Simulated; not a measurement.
# Simulated STM of Fe monolayer on Pt(111), started ferromagnetic, part 2 of 4

What would an STM show on Fe monolayer on Pt(111), started ferromagnetic at several biases?

Plane-wave DFT, PBE, built-in PAW (the session's first sound run).

So far. Step 2 (Relaxing the slab): The work function of the upper face is 4.54 eV.

## (3) Band densities for the images

This step: plane-wave DFT, PBE, built-in PAW; Tersoff-Hamann images.

In the Tersoff-Hamann model the current follows the density of the states between the Fermi level and the bias, at the tip's place. That density is a faint tail, so the mesh is dense, empty bands are added and converged tightly, and narrow windows give the spectrum.

input.yaml

```yaml
crystal:
  lattice:
    - [5.5437171645, 0.0, 0.0]
    - [1.3859292911, 2.4004999479, 0.0]
    - [0.0, 0.0, 26.012913167]
  atoms:
    - { symbol: Pt, position: [0.33333333, 0.66666667, 0.3267607878] }
    - { symbol: Pt, position: [0.83333333, 0.66666667, 0.3267607878] }
    - { symbol: Pt, position: [0.0, 0.0, 0.4137642326] }
    - { symbol: Pt, position: [0.5, 0.0, 0.4137642326] }
    - { symbol: Pt, position: [0.1663062304, 0.3328305351, 0.5035615524] }
    - { symbol: Pt, position: [0.6663062304, 0.3328305351, 0.5035615524] }
    - { symbol: Pt, position: [0.3321606298, 0.6683710021, 0.5957649384] }
    - { symbol: Pt, position: [0.8321606298, 0.6683710021, 0.5957649384] }
    - { symbol: Fe, position: [-0.0011621875, 0.0015771642, 0.6753638743], spin: 3.0 }
    - { symbol: Fe, position: [0.4988378125, 0.0015771642, 0.6753638743], spin: 3.0 }
magnetization:
  spin_polarized: true
kpoints:
  mp_grid: { grid: [12, 24, 1] }
hamiltonian:
  xc: pbe
scf:
  occupations: { method: fermi_dirac, width: 0.05 }
  convergence: { dr2_threshold: 1.0e-09 }
  n_extra_bands: 22
efield:
  axis: 3
  dipole_correction: true
  ramp_position: 0.97
  ramp_width: 0.06
output:
  band_densities:
    - { e_range: [-0.2, 0] }
    - { e_range: [-0.7, 0] }
    - { e_range: [-1.5, 0] }
    - { e_range: [0, 0.2] }
    - { e_range: [0, 0.7] }
    - { e_range: [0, 1.5] }
    - { e_range: [-2.0, -1.8] }
    - { e_range: [-1.8, -1.6] }
    - { e_range: [-1.6, -1.4] }
    - { e_range: [-1.4, -1.2] }
    - { e_range: [-1.2, -1.0] }
    - { e_range: [-1.0, -0.8] }
    - { e_range: [-0.8, -0.6] }
    - { e_range: [-0.6, -0.4] }
    - { e_range: [-0.4, -0.2] }
    - { e_range: [0.2, 0.4] }
    - { e_range: [0.4, 0.6] }
    - { e_range: [0.6, 0.8] }
    - { e_range: [0.8, 1.0] }
    - { e_range: [1.0, 1.2] }
    - { e_range: [1.2, 1.4] }
    - { e_range: [1.4, 1.6] }
    - { e_range: [1.6, 1.8] }
    - { e_range: [1.8, 2.0] }
  band_residual_tolerance: 0.0001
  dos: { projected: true, e_range: [-5, 4] }
  write_potential: true
  write_density: true
  volumetric_format: npy
```

On the command line:

```bash
> dft run input.yaml --threads 4 --pin off --max-ram 12288MiB --backend cpu --events-out ev --progress --plain --runs-dir out
```

Numbers of over 12 decimals in the logs are rounded to 6 here.

The program printed:

```text
[...]
Crystal: 10 atoms, lattice volume = 346.172 Å³
Basis set: ecut = 420 eV, 6807 PW (Γ)
Bands: 110, of which v1, the nominal top of the filled ones, is band 88 counted from 1 (87 counted from 0)
Symmetry: 2 space group operations
k-points: 146 of 288 (time reversal used)
[...]
Starting moments: Σ|m| = 6 μB on 2 of 10 sites
[...]
SCF iter   1: F=—  HF=-109144.456215 eV  |F-HF|=—  |Δ(HF+E_count)|=         —  Δρ=3.78e-2 (↑3.40e-2 ↓3.78e-2)  dr2=8.15e1  dr2_m=1.17e-1  M=5.569 μB ∫|m|=5.932 μB  β_m=1.00  ethr=3.10e-3  p=0.000 e·Å  D=9.33e-7 V/Å  ΔV_dip=-0.00 eV  dr2_dipole=2.36e1  V_vac-E_F(+/−)=4.83/4.83 eV  ⟨swp⟩=7.6  Hψ=133081  notcnv=0  defer=568
[...]
SCF iter  22: F=-109142.237954 eV  HF=-109142.237954 eV  |F-HF|=4.37e-11  |Δ(HF+E_count)|=  7.28e-11  Δρ=2.72e-8 (↑2.72e-8 ↓2.05e-8)  dr2=1.43e-11  dr2_m=1.46e-12  M=6.506 μB ∫|m|=7.095 μB  ethr=1.00e-12  p=0.088 e·Å  D=4.61e-2 V/Å  ΔV_dip=-1.20 eV  dr2_dipole=6.09e-12  V_vac-E_F(+/−)=4.52/5.72 eV  ⟨swp⟩=15.4  Hψ=124135  notcnv=0
SCF 1 converged in 22 iterations: F = -109142.237954 eV  dr2 = 1.43e-11
[...]
SCF converged after 22 iterations
Magnetization: 6.5056 μB (91.2528 up, 84.7472 down)
Absolute magnetization: 7.0961 μB (∫|ρ↑−ρ↓|, with the PAW one-centre terms)
[...]
Per-site moments (μB) at R_I (Å): [(-0.020823, 1.143392), (-0.020823, 1.143392), (-0.028571, 1.143392), (-0.028571, 1.143392), (0.011098, 1.143392), (0.011098, 1.143392), (0.268489, 1.079430), (0.268489, 1.079430), (3.025866, 1.079430), (3.025866, 1.079430)]
Free energy (F): -109142.237954 eV
[...]
Internal energy: -109142.100222 eV  (E = F + TS)
E sigma→0 (E₀):  -109142.169088 eV
Entropy (-TS):   -0.137732 eV (-13.773 meV/atom)
Fermi energy:    6.426673 eV
Dipole field:    D = 0.046091 V/Å  (p = 0.088175 e·Å, saw-weighted, corrected)
Work function:   Φ+ = 4.5228 eV   Φ− = 5.7217 eV
[...]
--- Band table (eV; the first three rows and the last of 292) ---
  k-point 0 ↑: bands = [... 84 lower, 5.7655, 5.7706, 5.9721, 6.1138, 6.2378, 6.3604, 6.3628, 6.5200, ... 18 higher]
  k-point 1 ↑: bands = [... 84 lower, 5.5674, 5.7680, 5.9420, 6.0055, 6.1806, 6.3332, 6.3382, 6.3645, ... 18 higher]
  k-point 2 ↑: bands = [... 84 lower, 5.3885, 5.5254, 5.7737, 5.8840, 5.9285, 6.0695, 6.2952, 6.3729, ... 18 higher]
  k-point 145 ↓: bands = [... 84 lower, 7.1102, 7.1102, 7.3191, 7.3191, 7.7049, 7.7049, 8.5658, 8.5658, ... 18 higher]
--- Band densities, each state counted as filled ---
  window                                       electrons  max residual (eV)  cut levels
  e_range: [-0.2, 0]                 1.697917 + 2.524306             3.1e-6           0
  e_range: [-0.7, 0]                 5.156250 + 6.743056             3.1e-6           0
  e_range: [-1.5, 0]               11.333333 + 11.840278             3.1e-6           0
  e_range: [0, 0.2]                  0.913194 + 1.545139             5.9e-6           0
  e_range: [0, 0.7]                  2.520833 + 3.642361             4.5e-5           0
  e_range: [0, 1.5]                  3.854167 + 8.989583             4.9e-5           0
  e_range: [-2, -1.8]                1.968750 + 1.256944             2.7e-6           0
  e_range: [-1.8, -1.6]              1.996528 + 1.326389             2.8e-6           0
  e_range: [-1.6, -1.4]              1.722222 + 1.434028             2.8e-6           0
  e_range: [-1.4, -1.2]              1.659722 + 1.340278             2.7e-6           0
  e_range: [-1.2, -1]                1.763889 + 1.055556             2.8e-6           0
  e_range: [-1, -0.8]                1.343750 + 1.298611             2.4e-6           0
  e_range: [-0.8, -0.6]              1.333333 + 1.461806             2.7e-6           0
  e_range: [-0.6, -0.4]              1.288194 + 1.628472             2.7e-6           0
  e_range: [-0.4, -0.2]              1.468750 + 1.774306             2.7e-6           0
  e_range: [0.2, 0.4]                1.086806 + 0.906250             7.7e-6           0
  e_range: [0.4, 0.6]                0.322917 + 0.750000             4.1e-5           0
  e_range: [0.6, 0.8]                0.364583 + 1.170139             4.9e-5           0
  e_range: [0.8, 1]                  0.333333 + 1.270833             3.8e-5           0
  e_range: [1, 1.2]                  0.270833 + 1.250000             3.9e-5           0
  e_range: [1.2, 1.4]                0.375000 + 1.763889             2.9e-5           0
  e_range: [1.4, 1.6]                0.291667 + 0.500000             3.0e-5           0
  e_range: [1.6, 1.8]                0.270833 + 0.416667             2.5e-5           0
  e_range: [1.8, 2]                  0.364583 + 0.697917             4.2e-5           0
```

It took 14 min on 4 threads of Arm Neoverse V1, shared host; peak memory 9.4 GiB; 55 min of CPU time.

This step gave:

```yaml
energy_at_zero_smearing: -109142.1691 eV
total_moment: 6.506 μB
work_function_upper_face: 4.523 eV
work_function_lower_face: 5.722 eV
dipole_along_the_normal: 0.08818 e·Å
decay_constant_at_minus_0p2_v: 1.197 Å⁻¹
decay_constant_at_minus_0p7_v: 1.195 Å⁻¹
decay_constant_at_minus_1p5_v: 1.221 Å⁻¹
decay_constant_at_plus_0p2_v: 1.067 Å⁻¹
decay_constant_at_plus_0p7_v: 1.053 Å⁻¹
decay_constant_at_plus_1p5_v: 1.041 Å⁻¹
step_between_the_vacuum_levels: -1.199 eV
```

Tip height over the top atom over a1 and a2. Constant current at the density 5.836e-04 e/Å^3, sample bias +0.7 V, tip polarisation 0.4 along the up spin.

Values in Å, 12 rows by 16 columns, each cell a mean:
```
3.013 3.012 3.006 3.000 2.995 2.997 3.004 3.010 3.013 3.012 3.006 3.000 2.995 2.997 3.004 3.010
3.011 3.011 3.007 3.001 2.996 2.996 3.000 3.007 3.011 3.011 3.007 3.001 2.996 2.996 3.000 3.007
3.007 3.008 3.005 3.001 2.996 2.994 2.997 3.002 3.007 3.008 3.005 3.001 2.996 2.994 2.997 3.002
3.001 3.003 3.002 2.999 2.996 2.994 2.995 2.998 3.001 3.003 3.002 2.999 2.996 2.994 2.995 2.998
2.997 2.998 2.998 2.997 2.995 2.994 2.994 2.995 2.997 2.998 2.998 2.997 2.995 2.994 2.994 2.995
2.995 2.994 2.994 2.994 2.995 2.995 2.996 2.995 2.995 2.994 2.994 2.994 2.995 2.995 2.996 2.995
2.995 2.993 2.992 2.992 2.994 2.997 2.998 2.998 2.995 2.993 2.992 2.992 2.994 2.997 2.998 2.998
2.998 2.994 2.991 2.991 2.995 2.999 3.002 3.002 2.998 2.994 2.991 2.991 2.995 2.999 3.002 3.002
3.003 2.998 2.993 2.991 2.994 3.000 3.005 3.007 3.003 2.998 2.993 2.991 2.994 3.000 3.005 3.007
3.008 3.003 2.996 2.992 2.994 3.000 3.007 3.011 3.008 3.003 2.996 2.992 2.994 3.000 3.007 3.011
3.012 3.007 3.000 2.995 2.995 3.000 3.008 3.012 3.012 3.007 3.000 2.995 2.995 3.000 3.008 3.012
3.014 3.010 3.004 2.997 2.995 2.999 3.007 3.012 3.014 3.010 3.004 2.997 2.995 2.999 3.007 3.012
```
Columns: a1 from 0 to 0.95; rows upwards: a2 from 0 to 0.95.

Tip height over the top atom over a1 and a2. Constant current at the density 1.343e-03 e/Å^3, sample bias +1.5 V.

Ten even steps from '_' (2.981 Å) to '@' (3.032 Å):
```
@@@@##++::....--**%%@@@@##++::....--**%%
@@@@##++::....--++%%@@@@##++::....--++%%
%%%%##++--..__::==**%%%%##++--..__::==**
######++--..__..--++######++--..__..--++
******++--..____::==******++--..____::==
==++++==::..____..::==++++==::..____..::
--====--::..______..--====--::..______..
::::--::::..______..::::--::::..______..
....::::....______......::::....______..
........................................
....______....::::......______....::::..
::..______..::------::..______..::------
--..______..::--====--..______..::--====
==::..____..--==++++==::..____..--==++++
**==::____..--++******==::____..--++****
##++--..__..--++##%%##++--..__..--++##%%
%%**==::__..--++##%%%%**==::__..--++##%%
@@##++::....--++%%@@@@##++::....--++%%@@
@@%%**--....::++##@@@@%%**--....::++##@@
@@@@##==::..::==##@@@@@@##==::..::==##@@
```
Columns: a1 from 0 to 0.95; rows upwards: a2 from 0 to 0.95.

Tip height over the top atom over a1 and a2. Constant current at the density 1.232e-03 e/Å^3, sample bias +1.5 V, tip polarisation 0.4 along the up spin.

Ten even steps from '_' (2.983 Å) to '@' (3.030 Å):
```
@@@@##++::....--**%%@@@@##++::....--**%%
@@@@##++::....::++##@@@@##++::....::++##
%%%%##++--..__::==**%%%%##++--..__::==**
######++--..__..--++######++--..__..--++
++****++--..____::==++****++--..____::==
==++++==::..____..::==++++==::..____..::
--====--::..______..--====--::..______..
::::--::::..______..::::--::::..______..
............______..............______..
........................................
..________....::::....________....::::..
::..______..::::--::::..______..::::--::
--..______..::--====--..______..::--====
==::..____..::==++++==::..____..::==++++
++==::____..--++****++==::____..--++****
##++--..__..--++######++--..__..--++####
%%**==..__..--++##%%%%**==..__..--++##%%
@@##++::....::++##@@@@##++::....::++##@@
@@%%**--....::++##@@@@%%**--....::++##@@
@@@@##==::..::==##@@@@@@##==::..::==##@@
```
Columns: a1 from 0 to 0.95; rows upwards: a2 from 0 to 0.95.

Tip height over the top atom over a1 and a2. Constant current at the density 1.089e-06 e/Å^3, sample bias -0.2 V.

Ten even steps from '_' (4.986 Å) to '@' (5.008 Å):
```
____::++##%%%%**==..____::++##%%%%**==..
____::++##%%%%##++::____::++##%%%%##++::
....::++##@@@@%%**--....::++##@@@@%%**--
--::--++##@@@@@@##++--::--++##@@@@@@##++
==--==++##@@@@@@%%**==--==++##@@@@@@%%**
++====++##@@@@@@@@##++====++##@@@@@@@@##
**++++**##@@@@@@@@%%**++++**##@@@@@@@@%%
##******##%%@@@@@@%%##******##%%@@@@@@%%
%%##**####%%@@@@@@@@%%##**####%%@@@@@@@@
%%########%%%%@@@@%%%%########%%%%@@@@%%
%%########%%%%%%%%%%%%########%%%%%%%%%%
######%%%%################%%%%##########
**####%%%%####********####%%%%####******
++**####%%##**++++++++**####%%##**++++++
==++**######**++==--==++**######**++==--
--==**######**==--::--==**######**==--::
..--++######**==::....--++######**==::..
__::==**####**==::____::==**####**==::__
__..==**##%%##++::____..==**##%%##++::__
____--++##%%##++--______--++##%%##++--__
```
Columns: a1 from 0 to 0.95; rows upwards: a2 from 0 to 0.95.

Density over a1 and a2. Constant height 5 Å over the top atom, sample bias -0.2 V.

Values in units of 1e-6 e/Å³, 12 rows by 16 columns, each cell a mean:
```
1.1 1.1 1.1 1.1 1.1 1.1 1.1 1.1 1.1 1.1 1.1 1.1 1.1 1.1 1.1 1.1
1.1 1.1 1.1 1.1 1.1 1.1 1.1 1.1 1.1 1.1 1.1 1.1 1.1 1.1 1.1 1.1
1.1 1.1 1.1 1.1 1.1 1.1 1.1 1.1 1.1 1.1 1.1 1.1 1.1 1.1 1.1 1.1
1.1 1.1 1.1 1.1 1.1 1.1 1.1 1.1 1.1 1.1 1.1 1.1 1.1 1.1 1.1 1.1
1.1 1.1 1.1 1.1 1.1 1.1 1.1 1.1 1.1 1.1 1.1 1.1 1.1 1.1 1.1 1.1
1.1 1.1 1.1 1.1 1.1 1.1 1.1 1.1 1.1 1.1 1.1 1.1 1.1 1.1 1.1 1.1
1.1 1.1 1.1 1.1 1.1 1.1 1.1 1.1 1.1 1.1 1.1 1.1 1.1 1.1 1.1 1.1
1.1 1.1 1.1 1.1 1.1 1.1 1.1 1.1 1.1 1.1 1.1 1.1 1.1 1.1 1.1 1.1
1.1 1.1 1.1 1.1 1.1 1.1 1.1 1.1 1.1 1.1 1.1 1.1 1.1 1.1 1.1 1.1
1.1 1.1 1.1 1.1 1.1 1.1 1.1 1.1 1.1 1.1 1.1 1.1 1.1 1.1 1.1 1.1
1.1 1.1 1.1 1.1 1.1 1.1 1.1 1.1 1.1 1.1 1.1 1.1 1.1 1.1 1.1 1.1
1.1 1.1 1.1 1.1 1.1 1.1 1.1 1.1 1.1 1.1 1.1 1.1 1.1 1.1 1.1 1.1
```
Columns: a1 from 0 to 0.95; rows upwards: a2 from 0 to 0.95.

The local density of states 4 A over the top atom by energy, zero at the Fermi level; values in e/(Å³ eV):

```
energy (eV)  mean over the cell  over the first top atom  over the second top atom  over Fe (atom 9)  over Pt (atom 7)
      -1.90              9.2e-6                   9.3e-6                    9.3e-6            9.3e-6            9.1e-6
      -1.70              1.3e-5                   1.3e-5                    1.3e-5            1.3e-5            1.3e-5
      -1.50              2.2e-5                   2.3e-5                    2.3e-5            2.3e-5            2.2e-5
      -1.30              2.8e-5                   2.8e-5                    2.8e-5            2.8e-5            2.8e-5
      -1.10              3.1e-5                   3.0e-5                    3.0e-5            3.0e-5            3.1e-5
      -0.90              4.0e-5                   4.0e-5                    4.0e-5            4.0e-5            4.1e-5
      -0.70              3.8e-5                   3.7e-5                    3.7e-5            3.7e-5            3.8e-5
      -0.50              3.1e-5                   3.1e-5                    3.1e-5            3.1e-5            3.1e-5
      -0.30              3.4e-5                   3.2e-5                    3.2e-5            3.2e-5            3.5e-5
      -0.10              5.9e-5                   5.4e-5                    5.4e-5            5.4e-5            6.3e-5
       0.10              9.2e-5                   9.1e-5                    9.1e-5            9.1e-5            9.3e-5
       0.30              2.6e-4                   2.6e-4                    2.6e-4            2.6e-4            2.6e-4
       0.50              7.9e-5                   8.0e-5                    8.0e-5            8.0e-5            7.8e-5
       0.70              9.0e-5                   9.1e-5                    9.1e-5            9.1e-5            8.9e-5
       0.90              1.1e-4                   1.1e-4                    1.1e-4            1.1e-4            1.1e-4
       1.10              9.4e-5                   9.6e-5                    9.6e-5            9.6e-5            9.2e-5
       1.30              1.0e-4                   1.1e-4                    1.1e-4            1.1e-4            1.0e-4
       1.50              1.1e-4                   1.2e-4                    1.2e-4            1.2e-4            1.1e-4
       1.70              1.1e-4                   1.1e-4                    1.1e-4            1.1e-4            1.1e-4
       1.90              2.0e-4                   2.0e-4                    2.0e-4            2.0e-4            2.0e-4
```

Table of spin polarisation of the vacuum states at 4 A by energy, zero at the Fermi level:

```
energy (eV)  mean over the cell  over the first top atom  over the second top atom  over Fe (atom 9)  over Pt (atom 7)
      -1.90              0.0866                    0.120                     0.120             0.120            0.0567
      -1.70               0.447                    0.469                     0.469             0.469             0.436
      -1.50               0.664                    0.679                     0.679             0.679             0.656
      -1.30               0.128                    0.155                     0.155             0.155             0.114
      -1.10              0.0671                    0.103                     0.103             0.103            0.0548
      -0.90             -0.0757                  -0.0446                   -0.0446           -0.0446           -0.0883
      -0.70               0.142                    0.179                     0.179             0.179             0.127
      -0.50               0.475                    0.520                     0.520             0.520             0.464
      -0.30               0.402                    0.490                     0.490             0.490             0.371
      -0.10               0.224                    0.348                     0.348             0.348             0.150
       0.10              -0.713                   -0.706                    -0.706            -0.706            -0.718
       0.30              -0.495                   -0.490                    -0.490            -0.490            -0.498
       0.50              -0.282                   -0.280                    -0.280            -0.280            -0.282
       0.70             -0.0420                  -0.0454                   -0.0454           -0.0454           -0.0356
       0.90               0.146                    0.133                     0.133             0.133             0.155
       1.10               0.348                    0.321                     0.321             0.321             0.374
       1.30               0.317                    0.251                     0.251             0.251             0.341
       1.50              0.0452                   0.0373                    0.0373            0.0373            0.0465
       1.70               0.285                    0.285                     0.285             0.285             0.285
       1.90             -0.0899                  -0.0947                   -0.0947           -0.0947           -0.0888
```

States from 0 to 1.5 eV. The planar mean of the window's density by height over the top atom:

```
height over the top atom (Å)  planar mean of the window's density (e/Å³)
                        1.50                                      0.0217
                        1.75                                      0.0143
                        2.00                                     0.00912
                        2.25                                     0.00574
                        2.50                                     0.00357
                        2.75                                     0.00220
                        3.00                                     0.00134
                        3.25                                      8.1e-4
                        3.50                                      4.9e-4
                        3.75                                      2.9e-4
                        4.00                                      1.7e-4
                        4.25                                      1.0e-4
                        4.50                                      6.1e-5
                        4.75                                      3.6e-5
                        5.00                                      2.1e-5
                        5.25                                      1.2e-5
                        5.50                                      7.2e-6
                        5.75                                      4.2e-6
                        6.00                                      2.5e-6
                        6.25                                      1.4e-6
                        6.50                                      8.5e-7
                        6.75                                      5.0e-7
```

Projected DOS per atom over height of the atomic layer and energy from the Fermi level. Layers: Pt2 Pt2 Pt2 Pt2 Fe2 from below.

Ten even steps from '0' (0.13 states/eV) to '9' (2.70 states/eV), each cell a mean:
```
00000
00000
00000
00000
00001
00002
00019
00017
10113
67524
76536
54434
64345
64556
53647
53347
75549
86665
66562
45752
34450
23351
```
Columns: height of the atomic layer (Å) from 8.5 to 17.6 (not evenly spaced); rows upwards: energy from the Fermi level (eV) from -4.97 to 3.92.

Spin density in the ca plane at fractional y = 0.000, with atoms of Pt and Fe within 0.2 Å of it.

Ten even steps from '0' (0.0 e/Å³) to '9' (6.4 e/Å³), each cell a mean:
```
00000000000000000000000036300000000000000000
00000000000000000000000001000000000000000000
00000000000000000000000000000000000000000000
00000000000000000000000000000000000000000000
00000000000000000000000000000000000000000000
00000000000000000000000001000000000000000000
00000000000000000000000036300000000000000000
00000000000000000000000049410000000000000000
00000000000000000000000012100000000000000000
00000000000000000000000000000000000000000000
00000000000000000000000000000000000000000000
00000000000000000000000000000000000000000000
00000000000000000000000000000000000000000000
00000000000000000000000013100000000000000000
00000000000000000000000049410000000000000000
```
Columns run along c (16.0 Å, from fractional 0.33 to 0.94 of the cell), rows up along a (5.5 Å). Atoms in or near the plane, at fractional coordinates: Pt at (0.41, 0.00), Pt at (0.41, 0.50), Fe at (0.68, 0.00), Fe at (0.68, 0.50).

[end of part 2 of 4]

[Logs are printed without paths, hosts, clocks, repeated set-up lines and the standing remarks that a program may print on its own settings, such as how far it seeks lower states.]

[Hosts, paths, dates, database ids (printed as entryN), source tags and the programs' standing remarks are cut or masked in the printed files.]
